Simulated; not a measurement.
Entries from a set of simulations; values are calculated unless marked as measured.

**Surface bands of Ba(100), 11 layers**

The cell holds 11 atoms: 11 Ba. Cell: a = 5.020 Å, b = 5.020 Å, c = 43.100 Å, α = 90.0°, β = 90.0°, γ = 90.0°. Vacuum lies along c.

```yaml
method: plane-wave DFT, PBE, built-in PAW (and 1 further level or step)
program: unnamed code
settings_of_one_run: cutoff 420 eV, 8×8×1 k-mesh, smearing width 0.05 eV, surface Ba(100), 11 layers
cost: 5 runs, 2.8 h in all on 4 threads of Arm Neoverse N1, shared host (the runs of this entry)
notes: The program’s warnings: xc potential rough in thin density. The slab has an inversion centre, so with spin-orbit coupling every level stays doubly degenerate, and a Rashba splitting of one face can’t be read off as a split pair. The in-plane lattice is held at a typed value, so part of the relaxation answers the strain against the functional’s own lattice constant. Image-potential states are missing at this level, since the potential falls off too fast in the vacuum.
work_function: 2.34 eV
surface_weighted_level_nearest_the_fermi_level_at_m: -0.371 eV
surface_weighted_level_nearest_the_fermi_level_at_x: 0.348 eV
```

6 levels at the symmetry points, from 3 eV under the Fermi level to 0.4 eV over it, pass the bound for weight on the outer layers; the nearest lies at +0.35 eV at X. Levels are listed where the outer two layers of both faces together hold 0.3 more of the projected weight than an even spread would give them (0.9 at most); these levels are without spin-orbit coupling; free-electron-like surface states are only partly caught by such projections, and levels that are merely confined by the slab can pass too.

[Logs are printed without paths, hosts, clocks, repeated set-up lines and the standing remarks that a program may print on its own settings, such as how far it seeks lower states.]

[Hosts, paths, dates, database ids (printed as entryN), source tags and the programs' standing remarks are cut or masked in the printed files.]

[Maps of the electrostatic potential energy from the program leave out the sawtooth potential of an applied field or a dipole correction, so their vacuum need not be flat; planar profiles and work functions include it.]
